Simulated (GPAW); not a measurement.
## Core-hole calculation of the O K edge in BaMnO3 (P6_3mc)

Aim: the near-edge shape at the O K edge of BaMnO3 (P6_3mc), and what the core hole does to it.

Method: X-ray absorption from dipole matrix elements to empty bands, plane-wave PAW LDA+U, in GPAW 26.7.0.

## Step 1: The structure

It takes space group P6_3mc (No. 186, hexagonal). Conventional cell: a = 5.721 Å, b = 5.721 Å, c = 4.882 Å, α = 90.00°, β = 90.00°, γ = 120.00°. Nearest to Ba lie 12 O at 2.87 to 3.12 Å. Nearest to Mn lie 6 O at 1.91 Å. Nearest to O lie 2 Mn at 1.91 Å and 4 Ba at 2.87 to 3.12 Å. Farther neighbours and most contacts between anions are not listed.

As a file:

```cif
data_structure
_symmetry_space_group_name_H-M 'P 1'
_symmetry_Int_Tables_number 1
_cell_length_a 5.7213
_cell_length_b 5.7213
_cell_length_c 4.8819
_cell_angle_alpha 90.000
_cell_angle_beta 90.000
_cell_angle_gamma 120.000
_cell_volume 138.39
loop_
_atom_site_label
_atom_site_type_symbol
_atom_site_fract_x
_atom_site_fract_y
_atom_site_fract_z
_atom_site_occupancy
Ba1 Ba 0.33333 0.66667 0.23183 1
Ba2 Ba 0.66667 0.33333 0.73183 1
Mn3 Mn 0.00000 0.00000 0.96623 1
Mn4 Mn 0.00000 0.00000 0.46623 1
O5 O 0.29548 0.14774 0.21602 1
O6 O 0.85226 0.70452 0.21602 1
O7 O 0.85226 0.14774 0.21602 1
O8 O 0.70452 0.85226 0.71602 1
O9 O 0.14774 0.29548 0.71602 1
O10 O 0.14774 0.85226 0.71602 1
```

## Step 2: The field without a hole

A plain self-consistent run shows whether there is a gap and which moments survive; both decide the set-up of the core-hole run.

The input, scf.py:

```python
import numpy as np
from ase import Atoms
from ase.parallel import parprint, paropen
from gpaw import GPAW, PW, FermiDirac, Mixer, MixerDif, setup_paths
from gpaw.test import gen
setup_paths.insert(0, '.')
gen('O', name='nch1s', xcname='LDA', corehole=(1, 0, 0), write_xml=True)
from gpaw.mpi import world
world.barrier()

atoms = Atoms('Ba2Mn2O6',
    cell=[[5.72130856, 0, 0],
     [-2.86065428, 4.95479855, 0],
     [0, 0, 4.88190519]],
    scaled_positions=[[0.33333333, 0.66666667, 0.23182776],
     [0.66666667, 0.33333333, 0.73182776],
     [0, 0, 0.96623394],
     [0, 0, 0.46623394],
     [0.29547812, 0.14773906, 0.21601812],
     [0.85226094, 0.70452188, 0.21601812],
     [0.85226094, 0.14773906, 0.21601812],
     [0.70452188, 0.85226094, 0.71601812],
     [0.14773906, 0.29547812, 0.71601812],
     [0.14773906, 0.85226094, 0.71601812]],
    magmoms=[0.0, 0.0, 4.0, 4.0, 0.0, 0.0, 0.0, 0.0, 0.0, 0.0],
    pbc=True)
atoms.calc = calc = GPAW(legacy_gpaw=True, mode=PW(500, force_complex_dtype=True), xc='LDA', setups={'Mn': ':d,3.9', 4: 'nch1s'},
    kpts={'size': (3, 3, 3), 'gamma': True}, occupations=FermiDirac(0.05),
    charge=0, mixer=MixerDif(0.05, 8, 50), maxiter=150,
    convergence={'density': 0.0001, 'eigenstates': 1e-6}, txt='scf.txt')
energy = atoms.get_potential_energy() + calc.get_reference_energy()
ef = calc.get_fermi_level()
out = dict(energy=energy, fermi=ef, forces=atoms.get_forces().tolist(), magmoms=atoms.get_magnetic_moments().tolist())
parprint(f'all-electron energy {energy:.4f} eV, Fermi level {ef:.4f} eV')
ev = np.array([[calc.get_eigenvalues(k, s) for k in range(len(calc.get_ibz_k_points()))] for s in range(calc.get_number_of_spins())])
out['homo'], out['lumo'], out['counts'] = ev[ev < ef].max(), ev[ev > ef].min(), sorted(set((ev < ef).sum((0, 2)).tolist()))
out['filled'] = (ev[:, 0] < ef).sum(1).tolist()
import json
with paropen('out.json', 'w') as f:
    json.dump(out, f)
```

The run is started by

```bash
$ OMP_NUM_THREADS=1 mpirun -n 4 gpaw python scf.py
```

Numbers of over 12 decimals in the logs are rounded to 6 here.

What it wrote:

```text
Input parameters:
  convergence: {density: 0.0001,
                eigenstates: 1e-06}
  kpts: {gamma: True,
         size: (3, 3, 3)}
  maxiter: 150
  mixer: {backend: pulay,
          beta: 0.05,
          method: difference,
          nmaxold: 8,
          weight: 50}
  mode: {ecut: 500.0,
         force_complex_dtype: True,
         name: pw}
  occupations: {fixmagmom: False,
                name: fermi-dirac,
                width: 0.05}
  setups: {4: nch1s,
           Mn: :d,3.9}

Initialize ...

[... PAW data sets ...]

Reference energy: -517293.939463  # eV

Spin-polarized calculation.
Initial magnetic moment: 8.000000

[... convergence settings ...]
Symmetries present (total): 1
  [... symmetry matrices ...]

27 k-points: 3 x 3 x 3 Monkhorst-Pack grid
14 k-points in the irreducible part of the Brillouin zone
       k-points in crystal coordinates                weights
   0:     0.00000000    0.00000000    0.00000000          1/27
   1:     0.00000000    0.00000000    0.33333333          2/27
   2:     0.00000000    0.33333333   -0.33333333          2/27
   3:     0.00000000    0.33333333    0.00000000          2/27
   4:     0.00000000    0.33333333    0.33333333          2/27
   5:     0.33333333   -0.33333333   -0.33333333          2/27
   6:     0.33333333   -0.33333333    0.00000000          2/27
   7:     0.33333333   -0.33333333    0.33333333          2/27
   8:     0.33333333    0.00000000   -0.33333333          2/27
   9:     0.33333333    0.00000000    0.00000000          2/27
          ...
  13:     0.33333333    0.33333333    0.33333333          2/27

Wave functions: Plane wave expansion
  Cutoff energy: 500.000 eV
  Number of coefficients (min, max): 3483, 3540
  Pulay-stress correction: 0.000000 eV/Ang^3 (de/decut=0.000000)
  Using FFTW library
  Wavefunction extrapolation:
    Improved wavefunction reuse through dual PAW basis

Occupation numbers: Fermi-Dirac:
  width: 0.0500  # eV

Eigensolver
   Davidson(niter=2)

Densities:
  Coarse grid: 30*30*27 grid
  Fine grid: 60*60*54 grid
  Total Charge: 0.000000

Density mixing:
  Method: difference
  Backend: pulay
  Linear mixing parameter: 0.05
  old densities: 8
  Width of damping distribution: 1.1
  Damping of long wavelength oscillations: 50

[... Hamiltonian set-up ...]
Number of atoms: 10
Number of atomic orbitals: 60
Number of bands in calculation: 60
Number of valence electrons: 86
Bands to converge: occupied

... initialized

Initializing position-dependent things.

Density initialized from atomic densities
Creating initial wave functions:
  60 bands from LCAO basis set

          O       O
           Mn      Ba
            O
             Ba     O
           Mn
               O       O

Atomic positions and initial magnetic moments

Positions:
   0 Ba    -0.000000    3.303199    1.131761    ( 0.0000,  0.0000,  0.0000)
   1 Ba     2.860654    1.651600    3.572714    ( 0.0000,  0.0000,  0.0000)
   2 Mn     0.000000    0.000000    4.717062    ( 0.0000,  0.0000,  4.0000)
   3 Mn     0.000000    0.000000    2.276110    ( 0.0000,  0.0000,  4.0000)
   4 O      1.267891    0.732017    1.054580    ( 0.0000,  0.0000,  0.0000)
   5 O      2.860654    3.490764    1.054580    ( 0.0000,  0.0000,  0.0000)
   6 O      4.453417    0.732017    1.054580    ( 0.0000,  0.0000,  0.0000)
   7 O      1.592763    4.222781    3.495533    ( 0.0000,  0.0000,  0.0000)
   8 O      0.000000    1.464035    3.495533    ( 0.0000,  0.0000,  0.0000)
   9 O     -1.592763    4.222781    3.495533    ( 0.0000,  0.0000,  0.0000)

Unit cell:
           periodic     x           y           z      points  spacing
  1. axis:    yes    5.721309    0.000000    0.000000    30     0.1652
  2. axis:    yes   -2.860654    4.954799    0.000000    30     0.1652
  3. axis:    yes    0.000000    0.000000    4.881905    27     0.1808

  Lengths:   5.721309   5.721309   4.881905
  Angles:   90.000000  90.000000 120.000000

Effective grid spacing dv^(1/3) = 0.1786

iter:   1   -81.881154                   +8.0261
iter:   2   -81.339183   -1.08  -1.07    +6.6078
iter:   3   -78.106980   -0.84  -1.14    +6.0416
iter:   4   -78.127982   -2.07  -1.46    +6.0532
iter:   5   -78.317938   -1.76  -1.46    +6.0202
iter:   6   -77.759969   -1.22  -1.35    +6.0103
iter:   7   -78.532771   -1.56  -1.81    +6.0031
iter:   8   -77.579049   -2.11  -1.69    +6.0033
iter:   9   -77.481609   -2.48  -2.18    +6.0010
iter:  10   -77.482103   -3.75  -2.72    +5.9999
iter:  11   -77.481258c  -4.03  -2.87    +6.0003
iter:  12   -77.481735c  -4.66  -3.26    +6.0001
iter:  13   -77.482003c  -5.30  -3.56    +6.0000
iter:  14   -77.482047c  -5.45  -3.59    +6.0000
iter:  15   -77.482310c  -4.75  -3.48    +6.0000
iter:  16   -77.481990c  -5.12  -3.47    +6.0000
iter:  17   -77.481975c  -6.03c -4.01c   +6.0000

Converged after 17 iterations.

Dipole moment: (0.000290, -0.000169, 2.207619) |e|*Ang

Total magnetic moment: (0.000000, 0.000000, 5.999998)
Local magnetic moments:
   0 Ba ( 0.000000,  0.000000,  0.001547)
   1 Ba ( 0.000000,  0.000000,  0.001546)
   2 Mn ( 0.000000,  0.000000,  2.990005)
   3 Mn ( 0.000000,  0.000000,  2.990011)
   4 O  ( 0.000000,  0.000000, -0.018843)
   5 O  ( 0.000000,  0.000000, -0.018745)
   6 O  ( 0.000000,  0.000000, -0.018842)
   7 O  ( 0.000000,  0.000000, -0.018849)
   8 O  ( 0.000000,  0.000000, -0.018752)
   9 O  ( 0.000000,  0.000000, -0.018849)

Energy contributions relative to reference atoms: (reference = -517293.939463)

Kinetic:        +51.169770
Potential:      -48.724056
External:        +0.000000
XC:             -79.986915
Entropy (-ST):   -0.000000
Local:           +0.059225
SIC:             +0.000000
--------------------------
Free energy:    -77.481975
Extrapolated:   -77.481975

Spin contamination: 0.365244 electrons
Showing only first 2 kpts
                      Up                     Down
 Kpt  Band  Eigenvalues  Occupancy  Eigenvalues  Occupancy
  0    41      5.60224    1.00000      8.99904    0.00000
  0    42      5.60233    1.00000      8.99950    0.00000
  0    43      5.97859    1.00000      9.83934    0.00000
  0    44      5.97992    1.00000      9.83968    0.00000

  1    41      5.71174    1.00000      9.51419    0.00000
  1    42      5.71179    1.00000      9.51472    0.00000
  1    43      5.74340    1.00000      9.82046    0.00000
  1    44      5.85656    1.00000      9.82088    0.00000

Fermi level: 6.94522

Gap: 1.723 eV
Transition (v -> c):
  (s=1, k=0, n=39, [0.00, 0.00, 0.00]) -> (s=1, k=0, n=40, [0.00, 0.00, 0.00])
No difference between direct/indirect transitions

Forces in eV/Ang:
  0 Ba   -0.00004   -0.00040    0.03827
  1 Ba   -0.00001    0.00045    0.03946
  2 Mn    0.00003   -0.00006    0.01663
  3 Mn    0.00003   -0.00000    0.01960
  4 O    -0.15302   -0.08671   -0.01665
  5 O    -0.00027    0.17899   -0.01661
  6 O     0.15363   -0.08738   -0.01664
  7 O     0.15423    0.08738   -0.02010
  8 O     0.00029   -0.18035   -0.02008
  9 O    -0.15486    0.08808   -0.02009
Scalar-relativistic atomic LDA calculation for O (Oxygen, Z=8)
Core hole in 1s state (1s occupation: 2.0)
300 radial gridpoints.
|------------------------------------------------|
|------------------------------------------------|
[... the atom generator's iteration count ...]

Energy contributions:
-------------------------
Kinetic:      +74.266897
XC:            -7.772280
Potential:   -141.018865
-------------------------
Total:        -74.524248

state      eigenvalue         ekin         rmax
-----------------------------------------------
1s^2.0 :   -18.772897    28.821965        0.130
2s^2.0 :    -0.872866     3.204810        0.874
2p^4.0 :    -0.337925     2.553337        0.813
-----------------------------------------------
(units: Bohr and Hartree)

Generating PAW setup
Kinetic energy of the core from tauc = 57.689706
Cutoffs:
rc(s)=1.300
rc(p)=1.130
rc(d)=1.170
rc(vbar)=1.300
rc(comp)=1.260
rc(nct)=1.300

Kinetic energy of the core states: 57.643930
Charge: 0.0
Core electrons: 2.0
Valence electrons: 6.0
Pseudo-core charge: 0.000776
Shape function alpha=6.299
Pseudo-electron charge 5.666261
state    eigenvalue         norm
--------------------------------
2s(2) :    -0.872866     1.079797
*s    :     0.127134
2p(4) :    -0.337925     0.876472
*p    :     0.662075
*d    :     0.000000
--------------------------------

Diagonalizing with gridspacing h=0.050

state   all-electron     PAW
-------------------------------
2s:      -0.872866    -0.873954
2p:      -0.337925    -0.341740
*d:                    0.050276
*f:                    0.077289
-------------------------------
all-electron energy -517371.4214 eV, Fermi level 6.9452 eV
```

Run time: 30 s. Hardware: 4 MPI ranks of AMD EPYC 9R14 (Zen 4), shared host; peak memory 0.35 GiB.

The mesh shows a gap of 1.72 eV, so the hole is first treated in a charged cell, without the excited electron.

Site moments (μB): 0.00, 0.00, 2.99, 2.99, -0.02, -0.02, -0.02, -0.02, -0.02, -0.02.

## Step 3: Spectrum without a core hole, O atom 5

Without a hole the spectrum is the empty density of states of the right symmetry on the absorber, weighted by matrix elements. It needs only the small cell and serves as the baseline. The data set with a hole of occupation 0 only carries the core orbital.

The absorber has 2 Mn at 1.91 Å (bent, 80°, site symmetry m).

The input, xas.py:

```python
import numpy as np
from ase import Atoms
from ase.parallel import parprint, paropen
from gpaw import GPAW, PW, FermiDirac, Mixer, MixerDif, setup_paths
from gpaw.test import gen
setup_paths.insert(0, '.')
gen('O', name='nch1s', xcname='LDA', corehole=(1, 0, 0), write_xml=True)
from gpaw.mpi import world
world.barrier()

atoms = Atoms('Ba2Mn2O6',
    cell=[[5.72130856, 0, 0],
     [-2.86065428, 4.95479855, 0],
     [0, 0, 4.88190519]],
    scaled_positions=[[0.33333333, 0.66666667, 0.23182776],
     [0.66666667, 0.33333333, 0.73182776],
     [0, 0, 0.96623394],
     [0, 0, 0.46623394],
     [0.29547812, 0.14773906, 0.21601812],
     [0.85226094, 0.70452188, 0.21601812],
     [0.85226094, 0.14773906, 0.21601812],
     [0.70452188, 0.85226094, 0.71601812],
     [0.14773906, 0.29547812, 0.71601812],
     [0.14773906, 0.85226094, 0.71601812]],
    magmoms=[0.0, 0.0, 4.0, 4.0, 0.0, 0.0, 0.0, 0.0, 0.0, 0.0],
    pbc=True)
atoms.calc = calc = GPAW(legacy_gpaw=True, mode=PW(500, force_complex_dtype=True), xc='LDA', setups={'Mn': ':d,3.9', 4: 'nch1s'},
    kpts={'size': (3, 3, 3), 'gamma': True}, occupations=FermiDirac(0.02),
    charge=0, mixer=MixerDif(0.05, 8, 50), maxiter=150,
    convergence={'density': 0.0001, 'eigenstates': 1e-6}, txt='scf.txt')
energy = atoms.get_potential_energy() + calc.get_reference_energy()
ef = calc.get_fermi_level()
out = dict(energy=energy, fermi=ef, forces=atoms.get_forces().tolist(), magmoms=atoms.get_magnetic_moments().tolist())
parprint(f'all-electron energy {energy:.4f} eV, Fermi level {ef:.4f} eV')
ev = np.array([[calc.get_eigenvalues(k, s) for k in range(len(calc.get_ibz_k_points()))] for s in range(calc.get_number_of_spins())])
out['homo'], out['lumo'], out['counts'] = ev[ev < ef].max(), ev[ev > ef].min(), sorted(set((ev < ef).sum((0, 2)).tolist()))
out['filled'] = (ev[:, 0] < ef).sum(1).tolist()

from ase.units import Ha
from gpaw.xas import dipole_matrix_elements
nb = int(calc.get_number_of_electrons() / 2) + 95
top, nb = nb, nb + 8 + nb // 12
nscf = calc.fixed_density(kpts={'size': (3, 3, 3), 'gamma': True}, nbands=nb,
    convergence={'bands': top, 'eigenstates': 5e-3}, maxiter=60, txt='nscf.txt')
cell = atoms.cell.array
ops = [cell.T @ U.T @ np.linalg.inv(cell.T) for U in nscf.wfs.kd.symmetry.op_scc]
filled = [46, 40]  # bands filled in the ground state, by spin
E = np.arange(-25, 34, 0.1)
fwhm = np.interp(E, [4, 25], [0.9, 3.5])
Y, X, zero, highest = 0, 0, 1e9, 1e9
for spin in range(nscf.get_number_of_spins()):
    wfs = nscf.wfs
    mine = wfs.bd.get_slice()  # this rank's bands
    A = dipole_matrix_elements(wfs.setups[4])
    eps = np.zeros((wfs.kd.nibzkpts, nb))
    d = np.zeros((3, A.shape[1], wfs.kd.nibzkpts, nb), complex)
    for kpt in wfs.kpt_u:
        if kpt.s == spin and 4 in kpt.P_ani:
            eps[kpt.k, mine] = kpt.eps_n * Ha
            d[:, :, kpt.k, mine] = (kpt.weight * wfs.nspins / 2) ** 0.5 * np.inner(A, kpt.P_ani[4])
    world.sum(eps)
    world.sum(d)
    T = np.einsum('amkn,bmkn->abkn', d, d.conj()).real
    T = sum(np.einsum('ai,ijkn,bj->abkn', R, T, R) for R in ops) / len(ops)
    empty = np.ones_like(eps, bool) & (np.arange(nb) >= filled[spin])
    zero, highest = min(zero, eps[empty].min()), min(highest, eps[:, top - 1].min())
    lines = [(eps, T, empty)] if spin == 0 else lines + [(eps, T, empty)]
for eps, T, empty in lines:
    f = np.einsum('aakn->akn', T).reshape(3, -1)
    x = eps.ravel() - zero
    w = np.interp(x, E, fwhm) / 2.35482
    g = np.exp(-0.5 * ((E[:, None] - x) / w) ** 2) / (w * (2 * np.pi) ** 0.5)
    Y = Y + (f * empty.ravel()) @ g.T
    X = X + (f * ~empty.ravel()) @ g.T
out.update(E=E.round(2).tolist(), xas=Y.tolist(), xes=X.tolist(), zero=zero, valid=highest - zero, nk=len(eps), nb=nb)
for i in range(0, len(E), 10):
    parprint(f'{E[i]:7.2f}', *(f'{v:10.3e}' for v in Y[:, i]))
import json
with paropen('out.json', 'w') as f:
    json.dump(out, f)
```

The run is started by

```bash
$ OMP_NUM_THREADS=1 mpirun -n 4 gpaw python xas.py
```

What it wrote:

```text
Input parameters:
  convergence: {density: 0.0001,
                eigenstates: 1e-06}
  kpts: {gamma: True,
         size: (3, 3, 3)}
  maxiter: 150
  mixer: {backend: pulay,
          beta: 0.05,
          method: difference,
          nmaxold: 8,
          weight: 50}
  mode: {ecut: 500.0,
         force_complex_dtype: True,
         name: pw}
  occupations: {fixmagmom: False,
                name: fermi-dirac,
[...]
2s:      -0.872866    -0.873954
2p:      -0.337925    -0.341740
*d:                    0.050276
*f:                    0.077289
-------------------------------
all-electron energy -517371.4214 eV, Fermi level 7.1197 eV
 -25.00 5.188e-252 5.032e-252 1.915e-252
 -24.00 2.940e-242 2.854e-242 1.126e-242
 -23.00 1.061e-232 1.031e-232 4.229e-233
 -22.00 2.441e-223 2.373e-223 1.015e-223
[...]
32.00  1.150e-04  1.269e-04  1.497e-04
  33.00  1.060e-04  1.126e-04  1.689e-04
[key lines of the parts left out:]
Converged after 17 iterations.
Dipole moment: (0.000290, -0.000169, 2.207619) |e|*Ang
Free energy:    -77.481975
Fermi level: 7.11974
```

Elapsed: 64 s, on 4 MPI ranks; peak memory 0.51 GiB.

The O K spectrum, O atom 5, no core hole (energy from the lowest empty level; intensity scaled to a mean of 1 over the first 20 eV; polarised curves are means over the symmetry-equivalent atoms):

| E (eV) | isotropic | ε ⊥ c | ε ∥ c |
| --- | --- | --- | --- |
| -2.0 | 0.00 | 0.00 | 0.00 |
| -1.5 | 0.00 | 0.00 | 0.00 |
| -1.0 | 0.00 | 0.00 | 0.00 |
| -0.5 | 0.01 | 0.02 | 0.01 |
| 0.0 | 0.18 | 0.13 | 0.29 |
| 0.5 | 1.16 | 0.72 | 2.03 |
| 1.0 | 2.24 | 1.73 | 3.26 |
| 1.5 | 1.37 | 1.46 | 1.19 |
| 2.0 | 0.79 | 1.05 | 0.27 |
| 2.5 | 0.73 | 0.67 | 0.86 |
| 3.0 | 1.09 | 0.73 | 1.80 |
| 3.5 | 0.83 | 0.64 | 1.19 |
| 4.0 | 0.60 | 0.49 | 0.82 |
| 4.5 | 1.03 | 0.85 | 1.39 |
| 5.0 | 1.37 | 1.39 | 1.32 |
| 5.5 | 1.46 | 1.63 | 1.12 |
| 6.0 | 1.31 | 1.46 | 1.00 |
| 6.5 | 1.17 | 1.31 | 0.90 |
| 7.0 | 1.01 | 1.12 | 0.79 |
| 7.5 | 0.66 | 0.70 | 0.58 |
| 8.0 | 0.39 | 0.41 | 0.36 |
| 8.5 | 0.35 | 0.37 | 0.32 |
| 9.0 | 0.46 | 0.47 | 0.43 |
| 9.5 | 0.56 | 0.58 | 0.52 |
| 10.0 | 0.61 | 0.63 | 0.57 |
| 10.5 | 0.71 | 0.70 | 0.72 |
| 11.0 | 0.91 | 0.84 | 1.04 |
| 11.5 | 1.17 | 1.02 | 1.46 |
| 12.0 | 1.39 | 1.16 | 1.84 |
| 12.5 | 1.47 | 1.19 | 2.03 |
| 13.0 | 1.42 | 1.13 | 2.00 |
| 13.5 | 1.30 | 1.06 | 1.79 |
| 14.0 | 1.18 | 1.00 | 1.54 |
| 14.5 | 1.11 | 1.00 | 1.33 |
| 15.0 | 1.07 | 1.02 | 1.16 |
| 15.5 | 1.04 | 1.06 | 1.01 |
| 16.0 | 1.02 | 1.10 | 0.87 |
| 16.5 | 1.01 | 1.15 | 0.74 |
| 17.0 | 1.02 | 1.20 | 0.66 |
| 17.5 | 1.02 | 1.21 | 0.63 |
| 18.0 | 0.99 | 1.17 | 0.63 |
| 18.5 | 0.92 | 1.07 | 0.61 |
| 19.0 | 0.81 | 0.94 | 0.57 |
| 19.5 | 0.71 | 0.80 | 0.52 |
| 20.0 | 0.61 | 0.67 | 0.47 |
| 20.5 | 0.53 | 0.57 | 0.44 |
| 21.0 | 0.47 | 0.50 | 0.42 |
| 21.5 | 0.44 | 0.46 | 0.40 |
| 22.0 | 0.42 | 0.43 | 0.38 |
| 22.5 | 0.40 | 0.43 | 0.36 |
| 23.0 | 0.40 | 0.43 | 0.34 |
| 23.5 | 0.40 | 0.44 | 0.33 |
| 24.0 | 0.42 | 0.45 | 0.34 |
| 24.5 | 0.43 | 0.46 | 0.37 |
| 25.0 | 0.46 | 0.47 | 0.42 |
| 25.5 | 0.48 | 0.49 | 0.47 |
| 26.0 | 0.51 | 0.50 | 0.52 |
| 26.5 | 0.54 | 0.53 | 0.56 |
| 27.0 | 0.57 | 0.57 | 0.58 |
| 27.5 | 0.61 | 0.62 | 0.58 |
| 28.0 | 0.64 | 0.67 | 0.57 |
| 28.5 | 0.66 | 0.72 | 0.55 |
| 29.0 | 0.68 | 0.75 | 0.54 |
| 29.5 | 0.69 | 0.77 | 0.55 |
| 30.0 | 0.70 | 0.77 | 0.57 |
| 30.5 | 0.70 | 0.75 | 0.61 |
| 31.0 | 0.70 | 0.72 | 0.66 |
| 31.5 | 0.70 | 0.68 | 0.73 |
| 32.0 | 0.70 | 0.65 | 0.80 |

Main maxima below 24 eV (height): 1.0 eV (2.24), 3.1 eV (1.12), 5.4 eV (1.46) and 12.5 eV (1.47). A K edge sees empty p states; the first features are O p mixed into the empty d states of the Mn neighbours, and the broad ones above probably into the cations' higher empty bands.

The same matrix elements for filled bands give the O K emission of O atom 5 (ground-state approximation; energy from the lowest empty level, largest value 1):

```csv
E (eV),emission
-24.00,0.00
-23.25,0.00
-22.50,0.00
-21.75,0.00
-21.00,0.00
-20.25,0.00
-19.50,0.00
-18.75,0.00
-18.00,0.01
-17.25,0.00
-16.50,0.00
-15.75,0.00
-15.00,0.00
-14.25,0.00
-13.50,0.00
-12.75,0.01
-12.00,0.01
-11.25,0.00
-10.50,0.00
-9.75,0.00
-9.00,0.00
-8.25,0.02
-7.50,0.06
-6.75,0.13
-6.00,0.34
-5.25,0.57
-4.50,0.60
-3.75,0.49
-3.00,0.75
-2.25,0.92
-1.50,0.17
-0.75,0.00
0.00,0.00
0.75,0.00
1.50,0.00
2.25,0.00
3.00,0.00
```

Emission maxima: -4.8 eV (0.65) and -2.4 eV (1.00).

(Continued in part 2 of 3.)

[Banner, clock and machine lines of the logs are left out without a mark of their own.]

[Logs are printed without paths, hosts, clocks, repeated set-up lines and the standing remarks that a program may print on its own settings, such as how far it seeks lower states.]

[Hosts, paths, dates, database ids (printed as entryN), source tags and the programs' standing remarks are cut or masked in the printed files.]

[Lists of maxima count a maximum above −3 eV only where it reaches 4 % of the highest in the window and stands out from its surroundings by 2 % of it (1.5 % where it reaches 55 %); shoulders and weaker maxima are passed over, and of the rest the first, up to two pre-edge ones and the few strongest are named.]
